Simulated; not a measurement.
# Electron–phonon scattering in CuPd in the L11 ordering

Aim: how strongly do electrons couple to phonons in CuPd in the L11 ordering, and what resistivity does that give?

Calculated with an electronic-structure code; DFT PBEsol, scalar-relativistic, plane waves, PAW.

The structure was built from a prototype and need not be the compound's stable phase.

**1. Set-up**

It takes space group R-3m (No. 166, trigonal). Conventional cell: a = 2.655 Å, b = 2.655 Å, c = 13.008 Å, α = 90.00°, β = 90.00°, γ = 120.00°. Nearest to Cu lie 6 Cu at 2.66 Å and 6 Pd at 2.66 Å. Pd has 6 Cu at 2.66 Å and 6 Pd at 2.66 Å nearest. Farther neighbours are not listed.

As a file:

```cif
data_structure
_symmetry_space_group_name_H-M 'R-3m:H'
_symmetry_Int_Tables_number 166
_cell_length_a 2.6553
_cell_length_b 2.6553
_cell_length_c 13.0085
_cell_angle_alpha 90.000
_cell_angle_beta 90.000
_cell_angle_gamma 120.000
_cell_volume 79.43
loop_
_atom_site_label
_atom_site_type_symbol
_atom_site_symmetry_multiplicity
_atom_site_Wyckoff_symbol
_atom_site_fract_x
_atom_site_fract_y
_atom_site_fract_z
_atom_site_occupancy
Cu1 Cu 3 a 0.00000 0.00000 0.00000 1
Pd1 Pd 3 b 0.66667 0.33333 0.83333 1
```

**2. Relaxation**

Lattice constant and positions set the bands and the force constants, so the cell is relaxed first.

The input, input.yaml:

```yaml
crystal:
  lattice:
    - [3.75522, 1.87761, 1.87761]
    - [1.87761, 3.75522, 1.87761]
    - [1.87761, 1.87761, 3.75522]
  atoms:
    - { symbol: Cu, position: [0.0, 0.0, 0.0] }
    - { symbol: Pd, position: [0.5, 0.5, 0.5] }
kpoints:
  mp_grid: { grid: [12, 12, 12] }
hamiltonian:
  xc: pbesol
scf:
  occupations: { method: gaussian, width: 0.1 }
output:
  forces: true
  stress: true
  eigenvalues: true
  write_density: true
  write_potential: true
  elf: true
  volumetric_format: npy
relax:
  adjacent_minimum: "off"
  f_tol: 0.005
  max_steps: 80
  cell: { stress_tol: 0.05 }
```

Started as:

```bash
$ dft run input.yaml --threads 4 --pin off --max-ram 8192MiB --backend cpu --events-out ev --progress --plain --runs-dir out
```

Numbers of over 12 decimals in the logs are rounded to 6 here.

The program printed:

```text
basis.fft_grid_basis auto: the FFT boxes are laid along the combinations [[1, -1, 0], [0, 1, 0], [0, -1, 1]] of the cell's own vectors, 2.655, 4.599 and 2.655 Å long. The dense box has 18×32×18 points. Along the cell's own vectors, as sized, it would have 32×32×32, 3.16 times as many. Of the 12 symmetry operations that the crystal satisfies within crystal.symmetry.tolerance (time reversal apart; of a slab, those that [...]
Engine: dft, aarch64-unknown-linux-gnu
Pseudopotentials: kind: paw
Pseudopotential: Cu, paw, valence charge 19, recommended cutoff 420 eV (normal), Cu.paw
Pseudopotential: Pd, paw, valence charge 18, recommended cutoff 420 eV (normal), Pd.paw
Functional definition: PBEsol
  exchange = pbesol_x
  correlation = pbesol_c
Crystal: 2 atoms, lattice volume = 26.477 Å³
Basis set: ecut = 420 eV, 525 PW (Γ), FFT grids on a1−a2, a2, −a2+a3, exchange–correlation on 36×64×36 points (8 copies of the dense FFT grid, shifted against one another)
Bands: 23, of which v1, the nominal top of the filled ones, is band 19 counted from 1 (18 counted from 0)
Symmetry: 12 space group operations
Space group: R-3m (ITA 166), of the structure as read, at distance tolerance 3.0e-5 Å
k-points: 189 of 1728
Non-local potential: Cu, projectors of the file, l = 0: 3, l = 1: 2, l = 2: 3, l = 3: 1
Non-local potential: Pd, projectors of the file, l = 0: 2, l = 1: 2, l = 2: 2, l = 3: 1
PAW form: soft (Blöchl's): semilocal exchange-correlation on the pseudo side does not see the compensation charge
PAW frozen core: Cu, regenerated for the run's functional, and the local potential with it (the file was generated under x = pbe(κ = 0.804, μ = 0.219515), c = pbe(β = 0.066725))
PAW frozen core: Pd, regenerated for the run's functional, and the local potential with it (the file was generated under x = pbe(κ = 0.804, μ = 0.219515), c = pbe(β = 0.066725))
PAW one-centre angular grid: Cu, 590 points (default); XC on 64 Gauss nodes
PAW one-centre angular grid: Pd, 590 points (default); XC on 64 Gauss nodes
Initial density: superposition of atomic densities (neutral atoms: chi_scale 0, normalization atom), corrected by the library's trained network
Initial wavefunctions: pseudopotential atomic-orbital guess
Functional: x = pbesol(κ = 0.804, μ = 0.123457), c = pbesol(β = 0.046)
SCF iter   1: F=—  HF=-13495.592473 eV  |F-HF|=—  |Δ(HF+E_count)|=         —  Δρ=1.50e-2  dr2=6.58e-2  ethr=1.77e-3  ⟨swp⟩=5.3  Hψ=17703  notcnv=0
preconditioner: auto → none  [metal: Δε(μ)=0.002 eV  Ē_g=10.786 eV  σ=0.100 eV  W_gap=0.01  n_scr=8 (ndim 8)  ℏωp=33.1 eV  f_vac=0.000  D(μ)=0.83/eV (n_scr^D=2)  sad-step TF]
SCF iter   2: F=—  HF=-13495.584911 eV  |F-HF|=—  |Δ(HF+E_count)|=   7.56e-3  Δρ=9.48e-3  dr2=4.08e-2  ethr=1.78e-4  ⟨swp⟩=2.3  Hψ=7081  notcnv=0  defer=25
SCF iter   3: F=—  HF=-13495.579506 eV  |F-HF|=—  |Δ(HF+E_count)|=   5.41e-3  Δρ=2.06e-3  dr2=1.37e-3  ethr=1.10e-4  ⟨swp⟩=1.0  Hψ=4288  notcnv=0  defer=25
SCF iter   4: F=—  HF=-13495.579208 eV  |F-HF|=—  |Δ(HF+E_count)|=   2.98e-4  Δρ=1.44e-3  dr2=6.38e-4  ethr=3.71e-6  ⟨swp⟩=2.4  Hψ=7158  notcnv=0  defer=25
SCF iter   5: F=—  HF=-13495.579127 eV  |F-HF|=—  |Δ(HF+E_count)|=   8.17e-5  Δρ=2.34e-4  dr2=2.10e-5  ethr=1.72e-6  ⟨swp⟩=1.0  Hψ=4292  notcnv=0  defer=25
SCF iter   6: F=—  HF=-13495.579119 eV  |F-HF|=—  |Δ(HF+E_count)|=   7.42e-6  Δρ=3.30e-5  dr2=1.76e-7  ethr=5.66e-8  ⟨swp⟩=1.3  Hψ=4433  notcnv=0  defer=28
SCF iter   7: F=-13495.579119 eV  HF=-13495.579119 eV  |F-HF|=9.41e-9  |Δ(HF+E_count)|=   1.48e-7  Δρ=8.10e-6  dr2=8.50e-9  ethr=2.70e-10  ⟨swp⟩=9.2  Hψ=28414  notcnv=0
SCF 1 converged in 7 iterations: F = -13495.579119 eV  dr2 = 8.50e-9
  greatest PAW one-centre occupation: 1.000 electrons in one spin orbital (limit 2), on the Cu atom at site 0 (counted from 0), in its partial waves of l = 0
relax step   1: F+E_penalty+E_count = -13495.57911945 eV  Δ(F+E_penalty+E_count) = +0.000e0 eV  max|allowed force component| = 5.722e-28 eV/Å  Δτ_max = 0.0000 Å  P = -1.676 GPa  Ω = 26.477 Å³  (7 SCF iters, dr2 threshold 1.00e-7 eV, accepted)
Crystal: 2 atoms, lattice volume = 26.221 Å³
Initial density: handed on by an earlier stage of this run
Initial wavefunctions: those handed on with the density
iter 1 solved again at ethr=5.43e-6 eV; its pass at ethr=3.10e-3 eV (dr2=2.01e-3 eV) is discarded
SCF iter   1: F=—  HF=-13495.591514 eV  |F-HF|=—  |Δ(HF+E_count)|=         —  Δρ=2.86e-3  dr2=1.97e-3  ethr=5.43e-6  ⟨swp⟩=2.0  Hψ=22590  notcnv=0
preconditioner: auto → none  [metal: Δε(μ)=0.026 eV  Ē_g=10.885 eV  σ=0.100 eV  W_gap=0.15  n_scr=8 (ndim 8)  ℏωp=33.2 eV  f_vac=0.000  D(μ)=0.80/eV (n_scr^D=2)]
SCF iter   2: F=—  HF=-13495.591117 eV  |F-HF|=—  |Δ(HF+E_count)|=   3.96e-4  Δρ=1.11e-3  dr2=3.05e-4  ethr=5.31e-6  ⟨swp⟩=1.9  Hψ=6076  notcnv=0
SCF iter   3: F=—  HF=-13495.591064 eV  |F-HF|=—  |Δ(HF+E_count)|=   5.31e-5  Δρ=3.12e-4  dr2=1.82e-5  ethr=8.23e-7  ⟨swp⟩=1.0  Hψ=4371  notcnv=0
SCF iter   4: F=—  HF=-13495.591055 eV  |F-HF|=—  |Δ(HF+E_count)|=   9.36e-6  Δρ=1.03e-4  dr2=1.69e-6  ethr=4.92e-8  ⟨swp⟩=2.2  Hψ=6463  notcnv=0
iter 5 did not close the SCF: its close was put off for the readings that it lacked (scf_convergence_deferred on its scf_iter line)
SCF iter   5: F=-13495.591055 eV  HF=-13495.591055 eV  |F-HF|=7.44e-9  |Δ(HF+E_count)|=   2.25e-7  Δρ=1.48e-5  dr2=1.57e-8  ethr=4.58e-9  ⟨swp⟩=2.4  Hψ=6307  notcnv=0
SCF iter   6: F=-13495.591055 eV  HF=-13495.591055 eV  |F-HF|=4.89e-10  |Δ(HF+E_count)|=  3.78e-10  Δρ=3.31e-6  dr2=5.04e-10  ethr=4.26e-11  ⟨swp⟩=5.1  Hψ=25336  notcnv=0
SCF 2 converged in 6 iterations: F = -13495.591055 eV  dr2 = 5.04e-10
relax step   2: F+E_penalty+E_count = -13495.59105459 eV  Δ(F+E_penalty+E_count) = -1.194e-2 eV  max|allowed force component| = 3.366e-29 eV/Å  Δτ_max = 0.0000 Å  P = -0.098 GPa  Ω = 26.221 Å³  energy of the carried Pulay correction = +1.200e-4 eV  (6 SCF iters, dr2 threshold 2.00e-7 eV, accepted)
Crystal: 2 atoms, lattice volume = 26.253 Å³
iter 1 solved again at ethr=1.34e-6 eV; its pass at ethr=3.10e-3 eV (dr2=4.95e-4 eV) is discarded
SCF iter   1: F=—  HF=-13495.593474 eV  |F-HF|=—  |Δ(HF+E_count)|=         —  Δρ=2.03e-3  dr2=4.44e-4  ethr=1.34e-6  ⟨swp⟩=2.0  Hψ=25457  notcnv=0
preconditioner: auto → Kerker (q_TF=auto, 2.889 Å⁻¹)  [metal: Δε(μ)=0.009 eV  Ē_g=10.870 eV  σ=0.100 eV  W_gap=0.05  n_scr=14 (ndim 8)  ℏωp=33.2 eV  f_vac=0.000  D(μ)=0.84/eV (n_scr^D=2)]
SCF iter   2: F=—  HF=-13495.593362 eV  |F-HF|=—  |Δ(HF+E_count)|=   1.12e-4  Δρ=1.00e-3  dr2=1.28e-4  ethr=1.20e-6  ⟨swp⟩=1.0  Hψ=4347  notcnv=0
SCF iter   3: F=—  HF=-13495.593318 eV  |F-HF|=—  |Δ(HF+E_count)|=   4.36e-5  Δρ=1.87e-4  dr2=5.33e-6  ethr=3.47e-7  ⟨swp⟩=2.6  Hψ=7080  notcnv=0
SCF iter   4: F=—  HF=-13495.593318 eV  |F-HF|=—  |Δ(HF+E_count)|=   5.93e-7  Δρ=1.13e-4  dr2=2.94e-6  ethr=1.44e-8  ⟨swp⟩=2.0  Hψ=6163  notcnv=0
SCF iter   5: F=—  HF=-13495.593317 eV  |F-HF|=—  |Δ(HF+E_count)|=   5.01e-7  Δρ=2.32e-5  dr2=2.76e-7  ethr=7.94e-9  ⟨swp⟩=2.3  Hψ=5821  notcnv=0
SCF iter   6: F=-13495.593317 eV  HF=-13495.593317 eV  |F-HF|=3.99e-8  |Δ(HF+E_count)|=   5.93e-8  Δρ=8.73e-6  dr2=3.33e-8  ethr=5.41e-10  ⟨swp⟩=8.3  Hψ=28567  notcnv=0
SCF 3 converged in 6 iterations: F = -13495.593317 eV  dr2 = 3.33e-8
relax step   3: F+E_penalty+E_count = -13495.59331717 eV  Δ(F+E_penalty+E_count) = -2.263e-3 eV  max|allowed force component| = 1.178e-28 eV/Å  Δτ_max = 0.0000 Å  P = -0.328 GPa  Ω = 26.253 Å³  energy of the carried Pulay correction = +1.013e-4 eV  (6 SCF iters, dr2 threshold 2.00e-7 eV, accepted)
[...]
relax step   4: F+E_penalty+E_count = -13495.59341396 eV  Δ(F+E_penalty+E_count) = -9.680e-5 eV  max|allowed force component| = 7.573e-29 eV/Å  Δτ_max = 0.0000 Å  P = +0.158 GPa  Ω = 26.184 Å³  energy of the carried Pulay correction = +1.354e-4 eV  (6 SCF iters, dr2 threshold 2.00e-7 eV, accepted)
[...]
relax step   5: F+E_penalty+E_count = -13495.59341489 eV  Δ(F+E_penalty+E_count) = -9.215e-7 eV  max|allowed force component| = 3.366e-29 eV/Å  Δτ_max = 0.0000 Å  P = +0.002 GPa  Ω = 26.206 Å³  energy of the carried Pulay correction = +1.248e-4 eV  (6 SCF iters, dr2 threshold 8.81e-8 eV, accepted)
Initial wavefunctions: pseudopotential atomic-orbital guess (no wavefunctions were taken with the density)
iter 1 solved again at ethr=6.51e-9 eV; its pass at ethr=3.10e-3 eV (dr2=2.41e-6 eV) is discarded
SCF iter   1: F=—  HF=-13495.593247 eV  |F-HF|=—  |Δ(HF+E_count)|=         —  Δρ=1.40e-4  dr2=2.34e-7  ethr=6.51e-9  ⟨swp⟩=4.1  Hψ=31352  notcnv=0
SCF iter   2: F=—  HF=-13495.593246 eV  |F-HF|=—  |Δ(HF+E_count)|=   5.61e-7  Δρ=7.30e-5  dr2=1.01e-7  ethr=6.32e-10  ⟨swp⟩=2.3  Hψ=7216  notcnv=0
SCF iter   3: F=—  HF=-13495.593246 eV  |F-HF|=—  |Δ(HF+E_count)|=   4.29e-7  Δρ=1.05e-5  dr2=6.47e-9  ethr=2.74e-10  ⟨swp⟩=2.1  Hψ=6072  notcnv=0
SCF iter   4: F=—  HF=-13495.593246 eV  |F-HF|=—  |Δ(HF+E_count)|=   1.38e-9  Δρ=1.75e-6  dr2=5.05e-10  ethr=1.75e-11  ⟨swp⟩=2.0  Hψ=7850  notcnv=0
SCF iter   5: F=—  HF=-13495.593246 eV  |F-HF|=—  |Δ(HF+E_count)|=  4.77e-10  Δρ=9.48e-7  dr2=5.69e-11  ethr=1.37e-12  ⟨swp⟩=2.0  Hψ=5892  notcnv=0
SCF iter   6: F=-13495.593246 eV  HF=-13495.593246 eV  |F-HF|=2.00e-11  |Δ(HF+E_count)|=  8.55e-11  Δρ=4.04e-7  dr2=1.88e-11  ethr=1.00e-12  ⟨swp⟩=5.0  Hψ=18744  notcnv=0
SCF 6 converged in 6 iterations: F = -13495.593246 eV  dr2 = 1.88e-11
relax step   6: F+E_penalty+E_count = -13495.59324648 eV  Δ(F+E_penalty+E_count) = +1.684e-4 eV  max|allowed force component| = 1.683e-28 eV/Å  Δτ_max = 0.0000 Å  P = +0.008 GPa  Ω = 26.206 Å³  stress off target by 2.42e-2 GPa  SCF on the basis re-selected at this cell (its energy is not comparable with the rows above)  (6 SCF iters)
basis re-selected at this cell: Δ(F+E_penalty+E_count) = +1.684e-4 eV, ΔP = +0.006 GPa vs the last step (what re-selecting the basis moved, of the pressure what is left beyond the Pulay correction that the steps carried, after the strain that the cell walked since its last selection, with what the two solves' SCF thresholds leave and, on support functions, any second-order correction that the steps lacked; it is no m [...]
SCF converged after 6 iterations
Free energy (F): -13495.593246 eV
Harris-Foulkes:  -13495.593246 eV  (|F-HF|=2.00e-11)
Internal energy: -13495.589099 eV  (E = F + TS)
E sigma→0 (E₀):  -13495.591173 eV
Entropy (-TS):   -0.004147 eV (-2.074 meV/atom)
Fermi energy:    18.606963 eV
--- Per-component energies (eV) ---
  E_band       = -477.215114
  E_kinetic    = 814.963331
  E_local      = -5835.358155  (includes V_loc(G=0)·N_el)
  E_nonlocal   = 613.164961
  E_hartree    = 2520.187303
  E_xc         = -256.982682
  E_vxc        = -326.932415  (∫ρ·V_xc dr)
  E_paw        = -5313.513646  (= ΣΔE_a)
  E_vpaw       = -783.427555  (= ΣTr[D̂ρ^β])
  E_aug_tail   = 0.000418  (compensation charges beyond the density's cutoff)
  E_ewald      = -6038.559355
  E_core_change = 0.508726  (= ΣΔE_core)
  E_smearing   = -0.004147  (= −TS)
  E_closure    = 0.000000  (closes the sum)
  Σ components = -13495.593246   (vs F -13495.593246, Δ=0.00e0)
--- Forces (eV/Å), atoms counted from 1 ---
  atom   1  Cu    -0.00000000     0.00000000     0.00000000
  atom   2  Pd    -0.00000000     0.00000000    -0.00000000
  max |Σ_I F_I| component: 1.21e-27 eV/Å
--- Stress (GPa, compression-positive) ---
        0.007904       0.008170       0.008170
        0.008170       0.007904       0.008170
        0.008170       0.008170       0.007904
  P = ⅓ Tr σ = 0.0079 GPa (0.079 kbar)
--- Band table (eV; the first three rows and the last of 189) ---
  k-point 0: bands = [... 15 lower, 16.9667, 16.9667, 18.0879, 18.0879, 18.9497, 24.9844, 35.7315, 38.2642]
  k-point 1: bands = [... 15 lower, 16.8949, 16.9932, 17.2787, 18.0329, 19.9626, 25.0677, 35.6483, 36.8833]
  k-point 2: bands = [... 15 lower, 16.4427, 16.7961, 17.0975, 17.8819, 21.3496, 25.4021, 33.0636, 36.3496]
  k-point 188: bands = [... 15 lower, 16.2586, 16.8382, 16.8382, 17.4604, 17.4604, 31.8805, 34.4332, 36.2725]
--- Relaxed structure (5 steps of the walk, 5 accepted, 1 SCFs on fresh bases) ---
  F+E_penalty+E_count = -13495.59324648 eV   max|allowed force component| = 1.683e-28 eV/Å   (the final SCF, on the basis selected at the relaxed cell)
  cell:  # Å, volume = 26.2058 Å³
    - [3.697873, 1.803933, 1.803933]
    - [1.803933, 3.697873, 1.803933]
    - [1.803933, 1.803933, 3.697873]
  atoms:
    - { symbol: Cu, position: [0, 0, 0] }
    - { symbol: Pd, position: [0.500000, 0.500000, 0.500000] }
```

Elapsed: 9.8 s, on 4 threads of Arm Neoverse V2, shared host; peak memory 0.41 GiB.

The steps of the relaxation:

```
step  energy less that of the first step (eV)  largest force component (eV/Å)  pressure (GPa)  volume (Å³)
   1                                   0.0000                          0.0000           -1.68        26.48
   2                                  -0.0119                          0.0000           -0.10        26.22
   3                                  -0.0142                          0.0000           -0.33        26.25
   4                                  -0.0143                          0.0000            0.16        26.18
   5                                  -0.0143                          0.0000            0.00        26.21
  6*                                  -0.0141                          0.0000            0.01        26.21
```

Relaxation steps marked * repeat the geometry before them on a plane-wave basis chosen anew for their cell, so energy and pressure can jump there.

Forces are held to the 12 operations that the run works with; a distortion that breaks them can't arise in this run.

```
conventional cell, symmetrised  before   after  change
                         a (Å)   2.655   2.678  +0.9 %
                         b (Å)   2.655   2.678  +0.9 %
                         c (Å)  13.008  12.654  -2.7 %
              volume (Å³/atom)   13.24   13.10  -1.0 %
```

Final coordinates:

```xyz
2
Lattice="3.6979 1.8039 1.8039 1.8039 3.6979 1.8039 1.8039 1.8039 3.6979" Properties=species:S:1:pos:R:3 pbc="T T T"
Cu    0.0000    0.0000    0.0000
Pd    3.6529    3.6529    3.6529
```

This step gave:

```
pressure          : 0.007904 GPa
volume per atom   : 13.10 Å³
metallic on mesh  : yes
gap on the k-mesh : 0 eV
```

ELF in the ac plane of the conventional cell at fractional y = 0.000, with atoms of Cu and Pd within 0.2 Å of it. It is the smooth field of the valence electrons, not physical close to the nuclei.

Values, 24 rows by 16 columns, each cell a mean:
```
0.57 0.53 0.40 0.27 0.20 0.17 0.17 0.19 0.21 0.19 0.17 0.17 0.20 0.26 0.39 0.53
0.20 0.19 0.18 0.18 0.18 0.19 0.20 0.21 0.22 0.22 0.20 0.19 0.18 0.18 0.18 0.19
0.23 0.23 0.22 0.22 0.22 0.23 0.25 0.27 0.28 0.27 0.25 0.23 0.22 0.22 0.22 0.23
0.24 0.23 0.22 0.21 0.24 0.30 0.36 0.40 0.42 0.40 0.36 0.30 0.25 0.21 0.22 0.23
0.21 0.21 0.20 0.20 0.23 0.28 0.33 0.36 0.37 0.36 0.33 0.29 0.24 0.21 0.20 0.21
0.19 0.19 0.19 0.20 0.21 0.21 0.23 0.24 0.24 0.24 0.23 0.22 0.21 0.20 0.19 0.19
0.19 0.19 0.19 0.19 0.18 0.18 0.18 0.18 0.18 0.17 0.18 0.18 0.18 0.19 0.19 0.19
0.22 0.21 0.19 0.17 0.16 0.16 0.17 0.18 0.18 0.18 0.17 0.16 0.16 0.17 0.20 0.21
0.25 0.24 0.22 0.19 0.17 0.16 0.17 0.17 0.17 0.17 0.17 0.16 0.17 0.19 0.22 0.24
0.25 0.25 0.24 0.23 0.21 0.20 0.19 0.18 0.18 0.18 0.19 0.20 0.21 0.23 0.24 0.25
0.44 0.44 0.43 0.39 0.32 0.25 0.21 0.21 0.21 0.21 0.22 0.26 0.33 0.39 0.43 0.44
0.34 0.39 0.48 0.52 0.48 0.37 0.26 0.21 0.22 0.21 0.26 0.37 0.48 0.52 0.47 0.39
0.42 0.45 0.49 0.51 0.45 0.34 0.24 0.21 0.21 0.21 0.25 0.34 0.45 0.51 0.50 0.45
0.37 0.36 0.35 0.32 0.27 0.23 0.21 0.21 0.21 0.21 0.21 0.23 0.27 0.31 0.35 0.36
0.24 0.24 0.23 0.22 0.20 0.18 0.17 0.17 0.17 0.17 0.17 0.18 0.20 0.22 0.23 0.24
0.24 0.23 0.21 0.18 0.16 0.16 0.17 0.18 0.18 0.18 0.17 0.16 0.17 0.18 0.21 0.23
0.21 0.20 0.19 0.17 0.16 0.16 0.17 0.17 0.17 0.17 0.17 0.16 0.17 0.18 0.19 0.20
0.19 0.19 0.19 0.20 0.20 0.19 0.19 0.19 0.19 0.19 0.19 0.19 0.19 0.20 0.19 0.19
0.20 0.20 0.20 0.20 0.21 0.23 0.25 0.27 0.28 0.27 0.25 0.23 0.21 0.20 0.20 0.20
0.22 0.22 0.21 0.22 0.25 0.31 0.36 0.39 0.41 0.39 0.36 0.30 0.24 0.21 0.21 0.22
0.24 0.24 0.22 0.21 0.23 0.28 0.34 0.38 0.39 0.38 0.33 0.28 0.23 0.21 0.22 0.24
0.21 0.21 0.21 0.21 0.21 0.22 0.23 0.24 0.24 0.24 0.23 0.21 0.21 0.21 0.21 0.21
0.25 0.24 0.21 0.18 0.17 0.17 0.19 0.21 0.22 0.21 0.19 0.18 0.17 0.19 0.21 0.24
0.75 0.69 0.50 0.31 0.22 0.17 0.16 0.18 0.20 0.18 0.16 0.17 0.22 0.32 0.50 0.69
```
Columns run along a (2.7 Å), rows up along c (12.7 Å), edges of the conventional cell, whose origin can differ from the input's. Atoms in or near the plane, at fractional coordinates: Cu at (0.00, 0.00), Pd at (0.00, 0.50).

Valence density in the ac plane of the conventional cell at fractional y = 0.000, with atoms of Cu and Pd within 0.2 Å of it. It is the smooth field of the valence electrons, not physical close to the nuclei.

Ten steps, logarithmic in the rise over the least value, from '0' (0 e/Å³) to '9' (47 e/Å³), each cell a mean:
```
8864210000012468
2211000000000112
0000001111100000
0000112333211000
0000112222211000
0000000111000000
0000000000000000
0000011222110000
0000001111100000
0000000000000000
4443210000012344
7765421000124567
6665321000123566
3321100000001123
0000000000000000
0000011222110000
0000001111100000
0000000000000000
0000001111100000
0000112333221000
0000112222211000
0000000000000000
4432100000001234
9975310000013579
```
Columns run along a (2.7 Å), rows up along c (12.7 Å), edges of the conventional cell, whose origin can differ from the input's. Atoms in or near the plane, at fractional coordinates: Cu at (0.00, 0.00), Pd at (0.00, 0.50).

Electrostatic potential energy in the ac plane of the conventional cell at fractional y = 0.000, with atoms of Cu and Pd within 0.2 Å of it. With pseudopotentials it is smooth inside the atoms' cores, unlike the true potential.

Values in eV, 24 rows by 16 columns, each cell a mean:
```
-33 -32 -28 -19  -4   9  17  19  20  19  17   9  -4 -19 -28 -32
  3   5   8  13  16  18  19  20  20  20  19  18  16  13   8   5
 20  20  20  19  18  16  14  13  12  13  14  16  18  19  19  20
 20  20  19  17  13   7   0  -5  -7  -5   0   7  13  17  19  20
 21  20  19  18  15  10   4   0  -2   0   4   9  14  18  19  20
 22  22  21  21  20  18  17  16  16  16  17  18  20  21  21  22
 22  22  21  21  20  18  17  15  15  15  17  18  20  21  21  22
 21  21  20  19  16  12   7   2   0   2   7  12  16  19  20  21
 21  21  20  19  17  14  10   6   5   6  10  14  17  19  20  21
 17  17  18  18  19  19  19  18  18  18  19  19  19  18  18  17
-15 -13  -8  -1   7  14  18  20  20  19  18  14   7  -1  -8 -13
-35 -35 -35 -29 -16  -1  12  17  18  17  12  -1 -16 -29 -35 -35
-34 -33 -31 -23 -11   3  14  18  19  18  14   4 -11 -23 -31 -33
 -1   0   3   8  14  17  19  20  20  20  19  17  14   9   3   0
 20  20  19  19  19  18  17  16  15  16  17  18  19  19  19  20
 21  21  20  19  16  12   7   2   0   2   7  12  16  19  20  21
 21  21  20  19  17  14  10   6   5   6  10  14  17  19  20  21
 22  22  22  21  20  19  18  17  17  17  18  19  20  21  22  22
 21  21  21  20  18  16  14  12  12  12  14  16  18  20  21  21
 20  20  19  17  13   6   0  -5  -7  -5   0   7  13  17  19  20
 20  20  19  17  14  10   4   0  -2   0   4  10  14  17  19  20
 19  19  19  19  19  18  17  17  16  17  17  18  19  19  19  19
-10  -9  -3   4  12  17  19  20  20  20  19  17  12   4  -3  -9
-35 -35 -34 -26 -10   6  16  19  19  19  16   6 -10 -26 -34 -35
```
Columns run along a (2.7 Å; values clipped at the 3rd and 97th percentile), rows up along c (12.7 Å), edges of the conventional cell, whose origin can differ from the input's. Atoms in or near the plane, at fractional coordinates: Cu at (0.00, 0.00), Pd at (0.00, 0.50).

The largest force is now zero by symmetry and the largest stress component 0.0082 GPa.

(Part 1 of 5 ends here.)

[Logs are printed without paths, hosts, clocks, repeated set-up lines and the standing remarks that a program may print on its own settings, such as how far it seeks lower states.]

[Hosts, paths, dates, database ids (printed as entryN), source tags and the programs' standing remarks are cut or masked in the printed files.]
